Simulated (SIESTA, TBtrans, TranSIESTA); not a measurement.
# Green-function transport: 1,3-propanediamine between two Pd chains (relaxed at zero bias, lead layers held), part 2 of 6

Aim: the current through 1,3-propanediamine between two Pd chains (relaxed at zero bias, lead layers held) as the bias grows, with the potential solved under bias. The current runs along the third cell vector; the first and last atoms are layers of the leads.

SIESTA 5.4.2, TranSIESTA 5.4.2 and TBtrans 5.4.2; PBE, numerical atomic orbitals (DZP), PseudoDojo norm-conserving files converted to PSML; Green functions with half-infinite leads (the session's first sound run).

So far. Step 2 (Relaxation with the leads held): The path lists 26 of the run's 27 geometries; the energy of the last one is missing from the table. From the first geometry to the last the energy changes by -0.541 eV. Step 3 (One principal layer of the lead): SIESTA lists orbital radii in bohr. The longest on the lead's atoms, 7.50 bohr, is 3.97 Å, so two such orbitals overlap up to 7.94 Å; the nearest atoms of layers two apart are 10.00 Å apart.

In doubt: a PseudoDojo file used here is known to give poor structures and forces, which bears on pressures, cells, forces and phonons.

## (4) The junction at zero bias

This step: PBE, numerical atomic orbitals (DZP), PseudoDojo norm-conserving files converted to PSML; open system by non-equilibrium Green functions (TranSIESTA 5.4.2).

System of this step: 1,3-propanediamine between two Pd chains as built, then relaxed. The cell holds 25 atoms: 10 Pd, 10 H, 2 N and 3 C. Cell: a = 9.490 Å, b = 9.000 Å, c = 31.192 Å, α = 90.0°, β = 90.0°, γ = 90.0°. Regions: left electrode layer, 3 atoms (3 Pd); scattering region, 19 atoms (4 Pd, 10 H, 2 N and 3 C); right electrode layer, 3 atoms (3 Pd). Vacuum lies along a and b. The structure's axis is c.

The scattering region is made self-consistent with the leads attached; the density comes from a contour in the complex plane, and the charge is free to flow in or out.

The input, DEV.fdf:

```
SystemLabel DEV
NumberOfAtoms 25
NumberOfSpecies 4
%block ChemicalSpeciesLabel
  1 46 Pd
  2 1 H
  3 7 N
  4 6 C
%endblock ChemicalSpeciesLabel
LatticeConstant 1.0 Ang
%block LatticeVectors
  9.489744 0.000000 0.000000
  0.000000 9.000000 0.000000
  0.000000 0.000000 31.192155
%endblock LatticeVectors
AtomicCoordinatesFormat Ang
%block AtomicCoordinatesAndAtomicSpecies
  4.744872 4.500000 1.250000 1
  4.744872 4.500000 3.750000 1
  4.744872 4.500000 6.250000 1
  4.229834 4.500004 8.679723 1
  5.024231 4.500004 11.080985 1
  3.384459 3.670233 12.943600 2
  3.384474 5.329700 12.943623 2
  4.002088 4.500051 13.011178 3
  5.420268 3.606669 14.289773 2
  5.420267 5.393339 14.289772 2
  4.750263 4.499975 14.303785 4
  3.210962 3.602804 15.596076 2
  3.210960 5.397176 15.596080 2
  3.883457 4.499998 15.596086 4
  4.750288 4.499986 16.888378 4
  5.420273 5.393333 16.902380 2
  5.420265 3.606660 16.902382 2
  4.002075 4.500027 18.181023 3
  3.384516 5.329714 18.248592 2
  3.384491 3.670266 18.248568 2
  5.024215 4.499994 20.111179 1
  4.229855 4.499999 22.512425 1
  4.744872 4.500000 24.942155 1
  4.744872 4.500000 27.442155 1
  4.744872 4.500000 29.942155 1
%endblock AtomicCoordinatesAndAtomicSpecies
XC.Functional GGA
XC.Authors PBE
PAO.BasisSize DZP
PAO.EnergyShift 0.01 Ry
PAO.SplitNorm 0.15
Mesh.Cutoff 300 Ry
ElectronicTemperature 300 K
Spin non-polarized
MaxSCFIterations 200
SCF.MustConverge true
SCF.DM.Tolerance 0.002
SCF.H.Tolerance 0.03 eV
TS.SCF.DM.Tolerance 0.0001
TS.SCF.H.Tolerance 2.205e-04 Ry
SCF.Mixer.Method Pulay
SCF.Mixer.Weight 0.1
SCF.Mixer.History 10
WriteMullikenPop 1
%block kgrid.MonkhorstPack
  1 0 0 0.0
  0 1 0 0.0
  0 0 5 0.0
%endblock kgrid.MonkhorstPack
%block TS.Elecs
  Left
  Right
%endblock TS.Elecs
%block TS.Elec.Left
  HS ELEC.TSHS
  DM-init bulk
  chemical-potential Left
  semi-inf-direction -A3
  electrode-position 1
  bulk true
  Eta 0.0001 eV
  Out-of-core true
  tbt.Out-of-core false
%endblock TS.Elec.Left
%block TS.Elec.Right
  HS ELEC.TSHS
  DM-init bulk
  chemical-potential Right
  semi-inf-direction +A3
  electrode-position end -1
  bulk true
  Eta 0.0001 eV
  Out-of-core true
  tbt.Out-of-core false
%endblock TS.Elec.Right
%block TS.ChemPots
  Left
  Right
%endblock TS.ChemPots
%block TS.ChemPot.Left
  mu V/2
  contour.eq
    begin
      C-Left
      T-Left
    end
%endblock TS.ChemPot.Left
%block TS.Contour.C-Left
  part circle
  from -110.0 eV + V/2 to -10 kT + V/2
  points 40
  method g-legendre
%endblock TS.Contour.C-Left
%block TS.Contour.T-Left
  part tail
  from prev to inf
  points 10
  method g-fermi
%endblock TS.Contour.T-Left
%block TS.ChemPot.Right
  mu -V/2
  contour.eq
    begin
      C-Right
      T-Right
    end
%endblock TS.ChemPot.Right
%block TS.Contour.C-Right
  part circle
  from -110.0 eV - V/2 to -10 kT - V/2
  points 40
  method g-legendre
%endblock TS.Contour.C-Right
%block TS.Contour.T-Right
  part tail
  from prev to inf
  points 10
  method g-fermi
%endblock TS.Contour.T-Right
TS.Elecs.Neglect.Principal true
TS.Contours.Eq.Pole 2.5 eV
%block TS.Contours.nEq
  neq
%endblock TS.Contours.nEq
%block TS.Contour.nEq.neq
  part line
  from -|V|/2 - 5 kT to |V|/2 + 5 kT
  delta 0.02 eV
  method mid-rule
%endblock TS.Contour.nEq.neq
SaveElectrostaticPotential true
DM.UseSaveDM true
SolutionMethod transiesta
TS.Voltage 0 eV
TS.SCF.dQ.Converge false
TS.Contours.nEq.Eta 0.005 eV
```

Started as:

```bash
OMP_NUM_THREADS=1 mpirun -n 4 siesta DEV.fdf > main.scf0.out
```

Output:

```text
[set-up: chosen lines alone; mixer, timer, moment and ruler lines and repeats of a warning are left out throughout]
                           *  WELCOME TO SIESTA  *
reinit: Reading from file DEV.fdf
reinit: System Label: DEV
Semicore shell(s) with  8 electrons included in the valence for Pd
# WARNING: This information might be incomplete!
siesta: System type = chain
initatomlists: Number of atoms, orbitals, and projectors:     25   305   270
redata: Spin configuration                          = none
redata: Mesh Cutoff                                 =   300.0000 Ry
redata: Max. number of SCF Iter                     =      200
Total number of electrons:   212.000000
siesta: k-grid: Number of k-points = 3
ts: Voltage                                         =    0.0000 Volts
ts: Electronic temperature                          =  300.000000 K
ts: Solution method                                 =    BTD
ts:           >> Electrodes <<
ts: >> Left
ts:   Semi-infinite direction for electrode         = negative wrt. E3
ts:   Chemical shift                                =    0.000000 eV
ts:   Electronic temperature                        =  300.000000 K
ts:   Bulk H, S in electrode region                 =    T
ts: >> Right
ts:   Semi-infinite direction for electrode         = positive wrt. E3
ts:   Chemical shift                                =    0.000000 eV
ts:   Electronic temperature                        =  300.000000 K
ts:   Bulk H, S in electrode region                 =    T
ts:            >> Residual contour <<
ts:    Number of poles                              =   16
ts:          >> Equilibrium contour <<
 Left principal cell is perfect!
 Right principal cell is perfect!
Attempting to read DM, EDM from TSDE file... Failed...
Attempting to read DM from file... Failed...
transiesta: Initialization run using siesta
InitMesh: MESH = 100 x 96 x 360 = 3456000
InitMesh: Mesh cutoff (required, used) =   300.000   306.897 Ry
[...]
iscf     Eharris(eV)        E_KS(eV)     FreeEng(eV)     dDmax    Ef(eV) dHmax(eV)
   scf:    1   -38040.934173   -38038.046840   -38038.153123  1.898113 -5.130443  8.426155
   scf:    2   -37877.294896   -37991.611113   -37991.733519  0.486306 -4.736550 31.900880
   scf:    3   -38034.248015   -38041.052222   -38041.159846  0.433964 -4.966815  4.348944
   scf:    4   -38039.757285   -38041.637506   -38041.757564  0.150322 -4.792281  4.778611
   scf:    5   -38025.566925   -38036.932293   -38037.039416  0.158278 -4.789236 11.293454
   scf:    6   -38041.602932   -38042.474850   -38042.580769  0.143065 -4.785198  2.078486
   scf:    7   -38042.430092   -38042.564384   -38042.675938  0.048671 -4.767033  2.499596
   scf:    8   -38042.955986   -38042.802416   -38042.911820  0.030789 -4.799354  0.928254
   scf:    9   -38042.852162   -38042.835943   -38042.946002  0.017421 -4.810185  0.716857
   scf:   10   -38042.818455   -38042.835231   -38042.945395  0.010669 -4.809753  0.765849
   scf:   11   -38042.837263   -38042.848659   -38042.957064  0.019403 -4.807225  0.677386
   scf:   12   -38042.834300   -38042.860162   -38042.965882  0.007099 -4.810239  0.481776
   scf:   13   -38042.875404   -38042.871569   -38042.978848  0.007525 -4.807087  0.149878
   scf:   14   -38042.872552   -38042.872365   -38042.979970  0.002513 -4.804887  0.081470
   scf:   15   -38042.871869   -38042.872393   -38042.979961  0.001734 -4.805365  0.114558
   scf:   16   -38042.872568   -38042.872641   -38042.980503  0.001362 -4.803965  0.028535
SCF Convergence by DM+H criterion
max |DM_out - DM_in|         :     0.0013620383
max |H_out - H_in|      (eV) :     0.0285350540
SCF cycle converged after 16 iterations
[...]
*  WELCOME TO TRANSIESTA  *
[...]
transiesta: Initializing bulk DM in electrodes.
[...]
transiesta: Charge distribution, target =    212.00000
Total charge                  [Q]  :    211.90400
Device                        [D]  :    103.34761
Left                          [E1] :    53.48573
Left                 / device [C1] :     0.53536
Right                         [E2] :    53.48573
Right                / device [C2] :     0.53530
Other                         [O]  :      0.51427
Excess charge                [dQ]  : -9.59992E-02
ts-q:         D        E1        C1        E2        C2         dQ
ts-q:   103.665    53.486    -0.820    53.486    -0.839 -0.251E+01
[...]
iscf     Eharris(eV)        E_KS(eV)     FreeEng(eV)     dDmax    Ef(eV) dHmax(eV)
ts-scf:    1   -45617.367891   -45666.871287   -45666.871287  0.866701 -4.803965 10.673613
ts-q:   106.501    53.486     0.325    53.486     0.330  0.264E+01
ts-scf:    2   -45689.072828   -45703.693961   -45703.693961  0.510696 -4.803965 19.094506
ts-q:   105.269    53.486     0.220    53.486     0.226  0.120E+01
ts-scf:    3   -45703.634985   -45704.417947   -45704.417947  0.088860 -4.803965 10.305111
ts-q:   100.317    53.486     0.228    53.486     0.203 -0.377E+01
[... further lines left out ...]
ts-q:   103.749    53.486     0.396    53.486     0.396  0.275E-01
ts-scf:   18   -45701.934203   -45702.381639   -45702.381639  0.010852 -4.803965  1.718670
ts-q:   103.604    53.486     0.397    53.486     0.398 -0.115E+00
ts-scf:   19   -45701.033364   -45701.775856   -45701.775856  0.017906 -4.803965  0.453290
ts-q:   103.728    53.486     0.391    53.486     0.392 -0.307E-02
ts-scf:   20   -45702.425396   -45702.091374   -45702.091374  0.014615 -4.803965  1.108803
ts-q:   103.507    53.486     0.394    53.486     0.393 -0.221E+00
ts-scf:   21   -45700.094121   -45701.220516   -45701.220516  0.022325 -4.803965  0.464663
ts-q:   103.553    53.486     0.393    53.486     0.393 -0.175E+00
ts-scf:   22   -45701.648152   -45701.420970   -45701.420970  0.004817 -4.803965  0.143721
ts-q:   103.539    53.486     0.393    53.486     0.393 -0.189E+00
ts-scf:   23   -45701.303972   -45701.367607   -45701.367607  0.001489 -4.803965  0.249677
ts-q:   103.572    53.486     0.392    53.486     0.392 -0.157E+00
ts-scf:   24   -45701.660654   -45701.504667   -45701.504667  0.003338 -4.803965  0.013139
ts-q:   103.583    53.486     0.392    53.486     0.392 -0.147E+00
ts-scf:   25   -45701.584394   -45701.541410   -45701.541410  0.001484 -4.803965  0.078810
ts-q:   103.576    53.486     0.392    53.486     0.392 -0.153E+00
ts-scf:   26   -45701.483131   -45701.514447   -45701.514447  0.000803 -4.803965  0.023900
ts-q:   103.573    53.486     0.392    53.486     0.392 -0.157E+00
ts-scf:   27   -45701.485520   -45701.501085   -45701.501085  0.000384 -4.803965  0.001971
ts-q:   103.574    53.486     0.392    53.486     0.392 -0.156E+00
ts-scf:   28   -45701.510898   -45701.505754   -45701.505754  0.000107 -4.803965  0.004093
ts-q:   103.573    53.486     0.392    53.486     0.392 -0.157E+00
ts-scf:   29   -45701.499180   -45701.502737   -45701.502737  0.000099 -4.803965  0.001901
SCF Convergence by DM+H criterion
max |DM_out - DM_in|         :     0.0000992877
max |H_out - H_in|      (eV) :     0.0019005657
     Q(TS) - Q(dev)          :    -0.1567431832
SCF cycle converged after 29 iterations
[...]
siesta: E_KS(eV) =           -38040.5312
[...]
Max    1.957404    constrained
[...]
Max    1.894474    constrained
[...]
transiesta: Charge distribution, target =    212.00000
Total charge                  [Q]  :    211.84326
Device                        [D]  :    103.57275
Left                          [E1] :    53.48573
Left                 / device [C1] :     0.39238
Right                         [E2] :    53.48573
Right                / device [C2] :     0.39239
Other                         [O]  :      0.51427
Excess charge                [dQ]  : -1.56743E-01
[...]
siesta: Final energy (eV):
siesta:  Band Struct. =   -6048.175108
siesta:       Kinetic =   13329.985917
siesta:       Hartree =   30492.465129
siesta:         Edftu =       0.000000
siesta:       Eso     =       0.000000
siesta:    Ext. field =       0.000000
siesta:         Exch. =   -5834.760120
siesta:         Corr. =    -348.569538
siesta:     Bulk bias =       0.000000
siesta:   Exch.-corr. =   -6183.329658
siesta:  Ion-electron =  -75119.121133
siesta:       Ion-ion =    -560.531501
siesta:       Ekinion =       0.000000
siesta: D3 dispersion =       0.000000
siesta:         Total =  -38040.531246
ts:         E-dN  =       0.000000
ts:     Band Stru =   -2697.472202
ts:       Kinetic =    5857.065409
ts:      Ion-elec =  -75307.172116
ts:         Total =  -45701.502737
siesta:         Fermi =      -4.803965
siesta: Atomic forces (eV/Ang):
siesta:      1    0.000174   -0.000000    0.011894
siesta:      2   -0.063078    0.000001   -0.244625
siesta:      3    1.957404   -0.000015   -1.206706
siesta:      4   -1.894474    0.000015    1.430629
siesta:      5   -0.074276    0.000022   -0.092317
siesta:      6    0.001187    0.001743    0.012027
siesta:      7   -0.002049    0.003004    0.012035
siesta:      8    0.011649   -0.005382   -0.004728
siesta:      9    0.009649   -0.004480    0.001981
siesta:     10    0.009106    0.003289    0.002290
siesta:     11    0.021435    0.001984    0.007163
siesta:     12    0.015718    0.004144    0.000091
siesta:     13    0.015637   -0.003873    0.000026
siesta:     14    0.016890   -0.000548    0.000014
siesta:     15    0.019991    0.000993   -0.006474
siesta:     16    0.009515    0.003872   -0.002109
siesta:     17    0.009769   -0.004432   -0.001943
siesta:     18    0.014364   -0.002756    0.003363
siesta:     19   -0.002271    0.002939   -0.011976
siesta:     20   -0.000679   -0.000548   -0.011873
siesta:     21   -0.074063    0.000001    0.092226
siesta:     22   -1.894468   -0.000001   -1.430441
siesta:     23    1.957294    0.000002    1.206777
siesta:     24   -0.063074    0.000000    0.244630
siesta:     25    0.000174    0.000000   -0.011865
siesta: ----------------------------------------
siesta:    Tot    0.001523   -0.000027    0.000087
[...]
WARNING: BASIS_ENTHALPY and BASIS_HARRIS_ENTHALPY files are deprecated. They will be removed in future releases.
[...]
Mulliken Atomic Populations:
Atom #   charge [q] valence [e]  Species
     1     0.000003   17.999997  Pd
     2     0.006872   17.993128  Pd
     3     0.054067   17.945933  Pd
     4    -0.066287   18.066287  Pd
     5    -0.127565   18.127565  Pd
     6    -0.089449    1.089449  H
     7    -0.089491    1.089491  H
     8     0.320844    4.679156  N
     9    -0.149517    1.149517  H
    10    -0.149512    1.149512  H
    11     0.356637    3.643363  C
    12    -0.183829    1.183829  H
    13    -0.183828    1.183828  H
    14     0.391226    3.608774  C
    15     0.356665    3.643335  C
    16    -0.149515    1.149515  H
    17    -0.149517    1.149517  H
    18     0.320848    4.679152  N
    19    -0.089495    1.089495  H
    20    -0.089473    1.089473  H
    21    -0.127572   18.127572  Pd
    22    -0.066305   18.066305  Pd
    23     0.054062   17.945938  Pd
    24     0.006871   17.993129  Pd
    25     0.000003   17.999997  Pd
--------------------
 Total     0.156743
[...]
dhscf: Vacuum level (max, mean) =   -0.007844   -0.717821 eV
[...]
Job completed
Job completed
```

Elapsed: 42 s, on 4 MPI ranks of Arm Neoverse V2, shared host; peak memory 1.2 GiB.

Numbers from this step:

```
orbitals                         : 305
excess charge of the open region : -0.157 e
```

The open region is not held to a fixed charge; it ends 0.16 electron under neutrality, which is much: levels can be shifted.

(Part 2 of 6 ends here.)

[Logs are printed without paths, hosts, clocks, repeated set-up lines and the standing remarks that a program may print on its own settings, such as how far it seeks lower states.]

[Hosts, paths, dates, database ids (printed as entryN), source tags and the programs' standing remarks are cut or masked in the printed files.]

[The hand estimate by Mott's formula is printed only where it lies within 25 % of the full integral.]
